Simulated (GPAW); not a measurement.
# Screening of a field by 1T-ZrS2 monolayer, part 2 of 3

How does 1T-ZrS2 monolayer screen a perpendicular field?

GPAW 26.7.0; GPAW, PAW setups; layer in a repeated cell with vacuum, relaxation of atoms and in-plane cell (the session's first sound run).

So far, dipole along the normal (e·Å): step 2 (relaxing the atoms) 6.8e-6; step 3 (plane waves, PBE) -2.6e-4.

### Step 4. Field on

Level of this step: GPAW, PAW setups; slab in vacuum (GPAW).

A uniform field along the normal polarises the slab; the atoms stay fixed, so this is the electronic response alone.

run.py

```python
import json
import numpy as np
from ase import Atoms
from gpaw import GPAW, PW
from gpaw.external import ConstantElectricField

slab = Atoms(
    ['S', 'Zr', 'S'],
    positions=[
        [1.84068, 1.06271, 9.00000],
        [0.00000, -0.00000, 10.44814],
        [-0.00000, 2.12544, 11.89627]],
    cell=[[3.68136, -0.0, 0.0], [-1.84068, 3.18815, 0.0], [0.0, 0.0, 20.8963]],
    pbc=[True, True, False])

slab.calc = GPAW(mode=PW(400), xc='PBE', kpts={'size': (9, 9, 1), 'gamma': True},
                 occupations={'name': 'fermi-dirac', 'width': 0.05}, nbands='160%',
                 convergence={'density': 1e-05}, maxiter=200,
                 poissonsolver={'dipolelayer': 'xy'},
                 external=ConstantElectricField(-0.2, [0, 0, 1]),
                 symmetry={'tolerance': 1e-3}, txt='slab.txt')
result = {}
energy = slab.get_potential_energy()
fermi = slab.calc.get_fermi_level()
v = slab.calc.get_electrostatic_potential().mean((0, 1)) - fermi
n = slab.calc.get_pseudo_density().mean((0, 1))
L = slab.cell[2, 2]
z = np.arange(len(v)) * L / len(v)
low, high = slab.positions[:, 2].min(), slab.positions[:, 2].max()
below, above = np.interp([low - 6.8, high + 6.8], z, v)
slopes = [np.interp(x, z, np.gradient(v, z)) for x in (low - 6.8, high + 6.8)]
eps = np.array([[slab.calc.get_eigenvalues(k, s) for k in range(len(slab.calc.get_ibz_k_points()))]
                for s in range(slab.calc.get_number_of_spins())]) - fermi
top, bottom = eps[eps < 0].max(), eps[eps > 0].min()
dipole = slab.get_dipole_moment()[2]
print(f'energy {energy:.4f} eV, Fermi level {fermi:.4f} eV, dipole {dipole:.5f} e A')
print(f'potential 6.8 A off the faces, from the Fermi level: lower {below:.4f} eV, upper {above:.4f} eV')
print(f'slope of the potential there: lower {slopes[0]:.5f}, upper {slopes[1]:.5f} eV/A')
print(f'nearest levels on the mesh: {top:.4f} and {bottom:.4f} eV')
print('magnetic moment', round(slab.get_magnetic_moment(), 3))
result.update(energy=energy, fermi=fermi, dipole=dipole, below=below, above=above, slopes=slopes, edges=[top, bottom],
              z=z.tolist(), v=v.tolist(), n=n.tolist(), positions=slab.positions.tolist(),
              forces=slab.get_forces(apply_constraint=False).tolist(), moments=slab.get_magnetic_moments().tolist())
json.dump(result, open('result.json', 'w'))
```

Started as:

```sh
OMP_NUM_THREADS=1 OPENBLAS_NUM_THREADS=1 python run.py
```

What it wrote:

```text
energy -20.2339 eV, Fermi level -2.7199 eV, dipole -0.06099 e A
potential 6.8 A off the faces, from the Fermi level: lower 5.4199 eV, upper 6.3603 eV
slope of the potential there: lower -0.00000, upper 0.00001 eV/A
nearest levels on the mesh: -0.5795 and 0.6365 eV
magnetic moment 0.0
```

Wall time 66 s (1 thread of Arm Neoverse V2, shared host); peak memory 0.28 GiB.

Numbers from this step:

- dipole along the normal: -0.06099 e·Å
- levels nearest the Fermi level on the mesh: -0.5795, 0.6365 eV from the Fermi level
- potential below the slab, the applied field's own ramp left out: 5.420 eV from the Fermi level
- potential above the slab, the applied field's own ramp left out: 6.360 eV from the Fermi level

Electrostatic potential energy of an electron (without an applied field's), less the Fermi level, planar mean against z:

```
z (Å)  electrostatic potential energy of an electron (without an applied field's), less the Fermi level, planar mean (eV)
  0.0                                                                                                                5.89
  0.5                                                                                                                5.42
  1.0                                                                                                                5.42
  1.5                                                                                                                5.42
  2.0                                                                                                                5.42
  2.5                                                                                                                5.42
  3.0                                                                                                                5.42
  3.5                                                                                                                5.42
  4.0                                                                                                                5.42
  4.5                                                                                                                5.42
  5.0                                                                                                                5.42
  5.5                                                                                                                5.42
  6.0                                                                                                                5.42
  6.5                                                                                                                5.41
  7.0                                                                                                                5.36
  7.5                                                                                                                5.09
  8.0                                                                                                                3.80
  8.5                                                                                                               -2.12
  9.0                                                                                                               -13.3
  9.5                                                                                                               -6.62
 10.0                                                                                                               -10.4
 10.5                                                                                                               -16.7
 11.0                                                                                                               -8.25
 11.5                                                                                                               -7.49
 12.0                                                                                                               -11.6
 12.5                                                                                                               0.578
 13.0                                                                                                                5.11
 13.5                                                                                                                6.10
 14.0                                                                                                                6.30
 14.5                                                                                                                6.35
 15.0                                                                                                                6.36
 15.5                                                                                                                6.36
 16.0                                                                                                                6.36
 16.5                                                                                                                6.36
 17.0                                                                                                                6.36
 17.5                                                                                                                6.36
 18.0                                                                                                                6.36
 18.5                                                                                                                6.36
 19.0                                                                                                                6.36
 19.5                                                                                                                6.36
 20.0                                                                                                                6.36
 20.5                                                                                                                6.34
```

Force by atom:

```
atom  x (eV/Å)  y (eV/Å)  z (eV/Å)    size
  S1    0.0000    0.0000    0.0497  0.0497
 Zr2    0.0000    0.0000   -0.0822  0.0822
  S3    0.0000    0.0000    0.0327  0.0327
```

The dipole is now -0.0610 e Å, against -2.6e-4 in the run without a field.

### Step 5. In a field

run.py: that of step 4 with these lines changed.

```diff
@@ -19,3 +19,3 @@
                  poissonsolver={'dipolelayer': 'xy'},
-                 external=ConstantElectricField(-0.2, [0, 0, 1]),
+                 external=ConstantElectricField(-0.1, [0, 0, 1]),
                  symmetry={'tolerance': 1e-3}, txt='slab.txt')
```

What it wrote:

```text
energy -20.2293 eV, Fermi level -2.7189 eV, dipole -0.03049 e A
potential 6.8 A off the faces, from the Fermi level: lower 5.6536 eV, upper 6.1237 eV
slope of the potential there: lower -0.00001, upper 0.00001 eV/A
nearest levels on the mesh: -0.5794 and 0.6365 eV
magnetic moment 0.0
```

It took 66 s on 1 thread; peak memory 0.28 GiB.

Numbers from this step:

```
dipole along the normal                                         : -0.03049 e·Å
levels nearest the Fermi level on the mesh                      : -0.5794, 0.6365 eV from the Fermi level
potential below the slab, the applied field's own ramp left out : 5.654 eV from the Fermi level
potential above the slab, the applied field's own ramp left out : 6.124 eV from the Fermi level
```

The electrostatic potential energy of an electron (without an applied field's), less the Fermi level, planar mean by z:

```
z (Å)  electrostatic potential energy of an electron (without an applied field's), less the Fermi level, planar mean (eV)
    0                                                                                                                5.89
    1                                                                                                                5.65
    2                                                                                                                5.65
    3                                                                                                                5.65
    4                                                                                                                5.65
    5                                                                                                                5.65
    6                                                                                                                5.65
    7                                                                                                                5.59
    8                                                                                                                4.01
    9                                                                                                               -13.2
   10                                                                                                               -10.3
   11                                                                                                               -8.30
   12                                                                                                               -11.7
   13                                                                                                                4.90
   14                                                                                                                6.07
   15                                                                                                                6.12
   16                                                                                                                6.12
   17                                                                                                                6.12
   18                                                                                                                6.12
   19                                                                                                                6.12
   20                                                                                                                6.12
```

The dipole is now -0.0305 e Å, against -2.6e-4 in the run without a field.

### Step 6. In a field

run.py: that of step 5 with these lines changed.

```diff
@@ -19,3 +19,3 @@
                  poissonsolver={'dipolelayer': 'xy'},
-                 external=ConstantElectricField(-0.1, [0, 0, 1]),
+                 external=ConstantElectricField(-0.05, [0, 0, 1]),
                  symmetry={'tolerance': 1e-3}, txt='slab.txt')
```

What it wrote:

```text
energy -20.2282 eV, Fermi level -2.7186 eV, dipole -0.01524 e A
potential 6.8 A off the faces, from the Fermi level: lower 5.7707 eV, upper 6.0057 eV
slope of the potential there: lower -0.00001, upper 0.00001 eV/A
nearest levels on the mesh: -0.5794 and 0.6365 eV
magnetic moment 0.0
```

Run time: 62 s. Hardware: 1 thread; peak memory 0.28 GiB.

The electrostatic potential energy of an electron (without an applied field's), less the Fermi level, planar mean by z:

z (Å), electrostatic potential energy of an electron (without an applied field's), less the Fermi level, planar mean (eV) and a bar from the least value:
```
        0        5.9 ##############################
        1        5.8 ##############################
        2        5.8 ##############################
        3        5.8 ##############################
        4        5.8 ##############################
        5        5.8 ##############################
        6        5.8 ##############################
        7        5.7 ##############################
        8        4.1 ###########################
        9      -13.1 
       10      -10.3 ####
       11       -8.3 ########
       12      -11.8 ##
       13        4.8 ############################
       14        6.0 ##############################
       15        6.0 ##############################
       16        6.0 ##############################
       17        6.0 ##############################
       18        6.0 ##############################
       19        6.0 ##############################
       20        6.0 ##############################
```

### Step 7. Field on

run.py: that of step 6 with these lines changed.

```diff
@@ -19,3 +19,3 @@
                  poissonsolver={'dipolelayer': 'xy'},
-                 external=ConstantElectricField(-0.05, [0, 0, 1]),
+                 external=ConstantElectricField(0.05, [0, 0, 1]),
                  symmetry={'tolerance': 1e-3}, txt='slab.txt')
```

What it wrote:

```text
energy -20.2282 eV, Fermi level -2.7186 eV, dipole 0.01525 e A
potential 6.8 A off the faces, from the Fermi level: lower 6.0058 eV, upper 5.7707 eV
slope of the potential there: lower -0.00001, upper 0.00001 eV/A
nearest levels on the mesh: -0.5794 and 0.6365 eV
magnetic moment 0.0
```

The job ended after 63 s (1 thread; peak memory 0.28 GiB).

### Step 8. In a field

run.py: that of step 7 with these lines changed.

```diff
@@ -19,3 +19,3 @@
                  poissonsolver={'dipolelayer': 'xy'},
-                 external=ConstantElectricField(0.05, [0, 0, 1]),
+                 external=ConstantElectricField(0.1, [0, 0, 1]),
                  symmetry={'tolerance': 1e-3}, txt='slab.txt')
```

What it wrote:

```text
energy -20.2293 eV, Fermi level -2.7189 eV, dipole 0.03050 e A
potential 6.8 A off the faces, from the Fermi level: lower 6.1237 eV, upper 5.6536 eV
slope of the potential there: lower -0.00001, upper 0.00001 eV/A
nearest levels on the mesh: -0.5794 and 0.6365 eV
magnetic moment 0.0
```

Wall time 66 s (1 thread); peak memory 0.28 GiB.

Table of electrostatic potential energy of an electron (without an applied field's), less the Fermi level, planar mean by z:

z (Å), electrostatic potential energy of an electron (without an applied field's), less the Fermi level, planar mean (eV) and a bar from the least value:
```
        0        5.9 ##############################
        1        6.1 ##############################
        2        6.1 ##############################
        3        6.1 ##############################
        4        6.1 ##############################
        5        6.1 ##############################
        6        6.1 ##############################
        7        6.1 ##############################
        8        4.4 ###########################
        9      -12.9 
       10      -10.2 ####
       11       -8.4 #######
       12      -12.0 #
       13        4.5 ###########################
       14        5.6 #############################
       15        5.7 #############################
       16        5.7 #############################
       17        5.7 #############################
       18        5.7 #############################
       19        5.7 #############################
       20        5.7 #############################
```

The dipole is now 0.0305 e Å, against -2.6e-4 in the run without a field.

### Step 9. Field on

run.py: that of step 8 with these lines changed.

```diff
@@ -19,3 +19,3 @@
                  poissonsolver={'dipolelayer': 'xy'},
-                 external=ConstantElectricField(0.1, [0, 0, 1]),
+                 external=ConstantElectricField(0.2, [0, 0, 1]),
                  symmetry={'tolerance': 1e-3}, txt='slab.txt')
```

What it wrote:

```text
energy -20.2339 eV, Fermi level -2.7199 eV, dipole 0.06100 e A
potential 6.8 A off the faces, from the Fermi level: lower 6.3603 eV, upper 5.4199 eV
slope of the potential there: lower -0.00001, upper 0.00000 eV/A
nearest levels on the mesh: -0.5795 and 0.6365 eV
magnetic moment 0.0
```

The job ended after 67 s (1 thread; peak memory 0.28 GiB).

The dipole is now 0.0610 e Å, against -2.6e-4 in the run without a field.

[end of part 2 of 3]

[Logs are printed without paths, hosts, clocks, repeated set-up lines and the standing remarks that a program may print on its own settings, such as how far it seeks lower states.]

[Hosts, paths, dates, database ids (printed as entryN), source tags and the programs' standing remarks are cut or masked in the printed files.]
